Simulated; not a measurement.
# What other settings do to the phonons of BeInCl3 (model cell, started as cubic perovskite with Be in the octahedra), part 2 of 2

Aim: a phonon run on BeInCl3 (model cell, started as cubic perovskite with Be in the octahedra) at the usual settings, then tests of other inputs against it.

DFT PBEsol, scalar-relativistic, plane waves, PAW; PAW set soft_1.

So far, highest frequency on the path or at a solved wavevector (cm⁻¹): step 3 (the dispersion) 361.

The structure was built from a prototype and need not be the compound's stable phase.

## Step 4: Test: a path without a q mesh

The change under test: a path without a q mesh. Against the base run the input also has no typed dielectric and Born tensors and a cap on SCF iterations.

This step: DFT PBEsol, scalar-relativistic, plane waves, PAW.

The input, input.yaml:

```yaml
crystal:
  lattice:
    - [4.5855703072, 0.0, 0.0]
    - [0.0, 4.5855703072, 0.0]
    - [0.0, 0.0, 4.5855703072]
  atoms:
    - { symbol: In, position: [0.0, 0.0, 0.0] }
    - { symbol: Be, position: [0.5, 0.5, 0.5] }
    - { symbol: Cl, position: [0.5, 0.5, 0.0] }
    - { symbol: Cl, position: [0.5, 0.0, 0.5] }
    - { symbol: Cl, position: [0.0, 0.5, 0.5] }
kpoints:
  mp_grid: { grid: [8, 8, 8] }
hamiltonian:
  xc: pbesol
  pseudopotentials: { kind: paw, paw: { folder: soft_1 }, xc_functional: pbe }
scf:
  occupations: { method: fixed }
  max_iter: 50
output:
  eigenvalues: true
phonons:
  method: dfpt
  qpath: { path: [[0, 0, 0], [0.5, 0, 0]], npoints: 10 }
```

Run with:

```console
> dft run input.yaml --threads 4 --pin off --max-ram 16384MiB --backend cpu --events-out ev --progress --plain --runs-dir out
```

Numbers of over 12 decimals in the logs are rounded to 6 here.

Output:

```text
Error: invalid value for `phonons.qpath`: set with method: dfpt but no qmesh — the dispersion is interpolated from the force constants that qmesh's solves give; without qmesh the run has at most the zone centre's force constants, and it interpolates nothing from them; set qmesh ([4, 4, 4], say), the mesh of wave vectors that is solved, alongside qpath
```

Run time: 0.02 s. Hardware: 4 threads of Arm Neoverse V1, shared host; peak memory 0.032 GiB.

The program refused the input before any cycle.

The program's message: “Error: invalid value for `phonons.qpath`: set with method: dfpt but no qmesh — the dispersion is interpolated from the force constants that qmesh's solves give; without qmesh the run has at most the z …”

The fault put into the input: a path without a q mesh.

## Step 5: Test: SCF threshold 1e-07 eV

The change under test: SCF threshold 1e-07 eV. Left out, the threshold of a response run is 1e-10 eV or tighter, since second derivatives need a tighter ground state than energies do; the typed value is looser. Against the base run the input also has a 2×2×2 q mesh and its own field response in place of the typed tensors.

This step: DFT PBEsol, scalar-relativistic, plane waves, PAW; PAW set soft_1.

input.yaml, the sections that differ from step 4:

```yaml
scf:
  occupations: { method: fixed }
  convergence: { dr2_threshold: 1.0e-07 }
phonons:
  method: dfpt
  dielectric: true
  rigid_motions: translations
  qmesh: [2, 2, 2]
  temperatures: { t_max: 1000, t_step: 50 }
  qpath:
    path:
      - [[0.0, 0.0, 0.0], [0.0, 0.5, 0.0], [0.5, 0.5, 0.0], [0.0, 0.0, 0.0], [0.5, 0.5, 0.5], [0.0, 0.5, 0.0]]
      - [[0.5, 0.5, 0.5], [0.5, 0.5, 0.0]]
    npoints: 10
# crystal, kpoints, hamiltonian, output: as in step 4
```

Output:

```text
[...]
Crystal: 5 atoms, lattice volume = 96.423 Å³
Basis set: ecut = 420 eV, 1863 PW (Γ), exchange–correlation on 64×64×64 points (8 copies of the dense FFT grid, shifted against one another)
Bands: 23, of which v1, the nominal top of the filled ones, is band 18 counted from 1 (17 counted from 0)
Symmetry: 48 space group operations
k-points: 170 of 512 (irreducible under 2 space group operations, time reversal used)
[...]
SCF iter   1: F=—  HF=-8804.334377 eV  |F-HF|=—  |Δ(HF+E_count)|=         —  Δρ=4.13e-2  dr2=3.24e0  ethr=3.10e-3  ⟨swp⟩=4.6  Hψ=16366  notcnv=0  defer=379
[...]
SCF iter   7: F=-8802.843536 eV  HF=-8802.843536 eV  |F-HF|=1.85e-8  |Δ(HF+E_count)|=   9.22e-8  Δρ=6.32e-6  dr2=3.61e-8  ethr=2.78e-10  ⟨swp⟩=16.5  Hψ=37417  notcnv=0
SCF 1 converged in 7 iterations: F = -8802.843536 eV  dr2 = 3.61e-8
  Residual-converged pass: ⟨swp⟩=1.0  Hψ=4592  notcnv=0  max |occ|·‖R‖ = 7.1e-9 eV (tolerance 1.0e-8 eV)  dr2=3.61e-8  dr2_onsite=4.50e-10  max |Δocc| = 0.0e0
[...]
Bands: 19, of which v1, the nominal top of the filled ones, is band 18 counted from 1 (17 counted from 0)
k-points: 20 of 512
[...]
Eigensolver: Dense (20 Hₖ)
SCF iter   1: F=—  HF=-8802.833936 eV  |F-HF|=—  |Δ(HF+E_count)|=         —  Δρ=1.17e-4  dr2=2.34e-6  ethr=1.00e-1
[...]
SCF iter   3: F=-8802.833939 eV  HF=-8802.833939 eV  |F-HF|=1.50e-8  |Δ(HF+E_count)|=   1.09e-6  Δρ=7.85e-6  dr2=1.55e-8  ethr=1.91e-9
SCF 1 converged in 3 iterations: F = -8802.833939 eV  dr2 = 1.55e-8
[...]
SCF converged after 7 iterations
Free energy (F): -8802.843536 eV
[...]
Internal energy: -8802.843536 eV  (E = F + TS)
E sigma→0 (E₀):  -8802.843536 eV
Fermi energy:    6.109780 eV
[...]
--- Band table (eV; the first three rows and the last of 170) ---
  k-point 0: bands = [... 14 lower, 3.8311, 4.0831, 4.0831, 4.0831, 7.7987, 12.6134, 12.6134, 12.6259, ... 1 higher]
  k-point 1: bands = [... 14 lower, 3.7796, 4.0457, 4.0457, 4.3765, 8.0910, 11.5942, 12.1508, 12.1508, ... 1 higher]
  k-point 2: bands = [... 14 lower, 3.6606, 4.0575, 4.0575, 4.9802, 8.8316, 10.4507, 11.6444, 11.6444, ... 1 higher]
  k-point 169: bands = [... 14 lower, 3.9738, 4.9701, 4.9701, 4.9701, 10.1345, 10.1345, 10.1345, 12.3886, ... 1 higher]
[...]
ASR residual: 3.501e-3 → 0.000e0 eV/Å²; symmetrization residual: 9.905e-7 eV/Å²
  ASR residual per site (eV/Å²): 1.17e-3 2.59e-3 3.50e-3 3.50e-3 3.50e-3
[...]
ε∞ (high-frequency dielectric tensor):
        5.728974     0.000000     0.000000
        0.000000     5.728974     0.000000
        0.000000     0.000000     5.728974
[...]
Born effective charges Z* (e; rows j = field, columns β = displacement):
    site 0:
         2.40583   -0.00000    0.00000
         0.00000    2.40583    0.00000
         0.00000   -0.00000    2.40583
    site 1:
         2.81835   -0.00000    0.00000
         0.00000    2.81835    0.00000
         0.00000   -0.00000    2.81835
    site 2:
        -1.38419    0.00000    0.00000
        -0.00000   -1.38419    0.00000
         0.00000   -0.00000   -2.45580
    site 3:
        -1.38419    0.00000    0.00000
         0.00000   -2.45580    0.00000
         0.00000    0.00000   -1.38419
    site 4:
        -2.45580   -0.00000   -0.00000
        -0.00000   -1.38419    0.00000
         0.00000   -0.00000   -1.38419
  Z* charge neutrality: 1.482e-3 e pre-enforcement
[...]
optical modes at Γ without the LO–TO term, one row a degenerate level:
      ω (cm⁻¹)  modes    IR ((D/Å)²/amu)
       -289.12      3            77.7834
         62.47      3             5.6908
        146.48      3             0.0000
        221.18      3             0.2729
  optical modes at Γ + LO–TO along q̂ = [1.0000, 0.0000, 0.0000]:
      ω (cm⁻¹)  modes    IR ((D/Å)²/amu)
       -289.12      2            51.8556
       -116.01      1             5.7885
         62.47      2             3.7938
        146.48      3             0.0000
        195.89      1            16.1369
        221.18      2             0.1819
        228.27      1             5.9902
  optical modes at Γ + LO–TO along q̂ = [0.0000, 1.0000, 0.0000]:
      ω (cm⁻¹)  modes    IR ((D/Å)²/amu)
       -289.12      2            51.8556
       -116.01      1             5.7885
         62.47      2             3.7938
        146.48      3             0.0000
        195.89      1            16.1369
        221.18      2             0.1819
        228.27      1             5.9902
  optical modes at Γ + LO–TO along q̂ = [0.0000, 0.0000, 1.0000]:
      ω (cm⁻¹)  modes    IR ((D/Å)²/amu)
       -289.12      2            51.8556
       -116.01      1             5.7885
         62.47      2             3.7938
        146.48      3             0.0000
        195.89      1            16.1369
        221.18      2             0.1819
        228.27      1             5.9902
--- Phonons (arbitrary-q DFPT): 4 irreducible q on the 2×2×2 mesh ---
[...]
interpolated dispersion: 63 rows × 15 modes
[...]
```

Run time: 3.3 min. Hardware: 4 threads; peak memory 1.7 GiB; 13 min of CPU time.

Numbers from this step:

```
sum-rule residual before enforcement : 0.003501 eV/Å²
miss of the charge sum rule          : 0.001482 e
estimated error of the Born charges  : 0.02438 e
```

Frequencies (cm⁻¹) solved at each irreducible wavevector; negative means imaginary. Frequencies by wavevector, by row:

```csv
q in reciprocal lattice units,star,mode 1,mode 2,mode 3,mode 4,mode 13,mode 14,mode 15
0 0 0,1,-289.1,-289.1,-289.1,0,221.2,221.2,221.2
0 0 -0.5,3,-283,-283,44.9,44.9,221.1,221.1,315.2
0 -0.5 -0.5,3,-276.9,-99,45.3,45.3,272.4,319,319
-0.5 -0.5 -0.5,1,-109.2,-109.2,49.7,49.7,360.8,360.8,360.8
```

Without the LO-TO term. Patterns of degenerate modes are one choice out of their space. Modes at Γ, with each element's share of the kinetic energy (negative means imaginary):

```csv
mode,frequency (cm⁻¹),symmetry,In %,Be %,Cl %
1,-289.1,T1u,0,88,12
2,-289.1,T1u,0,88,12
3,-289.1,T1u,0,88,12
4,0.0,acoustic,50,4,46
5,0.0,acoustic,50,4,46
6,0.0,acoustic,50,4,46
7,62.5,T1u,50,5,45
8,62.5,T1u,50,5,45
9,62.5,T1u,50,5,45
10,146.5,T2u,0,0,100
11,146.5,T2u,0,0,100
12,146.5,T2u,0,0,100
13,221.2,T1u,0,3,97
14,221.2,T1u,0,3,97
15,221.2,T1u,0,3,97
```

With SCF threshold 1e-07 eV the modes at Γ move by less than 0.1 cm⁻¹.

## Step 6: Summary of results

| Item | Value |
| --- | --- |
| highest optical mode at the zone centre (no LO-TO term), base | 221 cm⁻¹ |
| lowest optical zone-centre mode, base | -289 cm⁻¹ |
| highest optical mode at the zone centre (no LO-TO term), SCF threshold 1e-07 eV | 221 cm⁻¹ |
| lowest optical zone-centre mode, SCF threshold 1e-07 eV | -289 cm⁻¹ |

In words: With a path without a q mesh the run was refused at the start: a path without a q mesh. With SCF threshold 1e-07 eV the modes at Γ move by less than 0.1 cm⁻¹. The base run itself has imaginary modes: it ran to its end, but the structure is not a minimum. The PAW files were made for PBE and serve the other functionals too. The starting cell was built on a prototype and not taken from a measurement, so the phase need not exist. These are harmonic frequencies at zero temperature: anharmonic shifts, linewidths and thermal expansion are left out.

[Logs are printed without paths, hosts, clocks, repeated set-up lines and the standing remarks that a program may print on its own settings, such as how far it seeks lower states.]

[Hosts, paths, dates, database ids (printed as entryN), source tags and the programs' standing remarks are cut or masked in the printed files.]
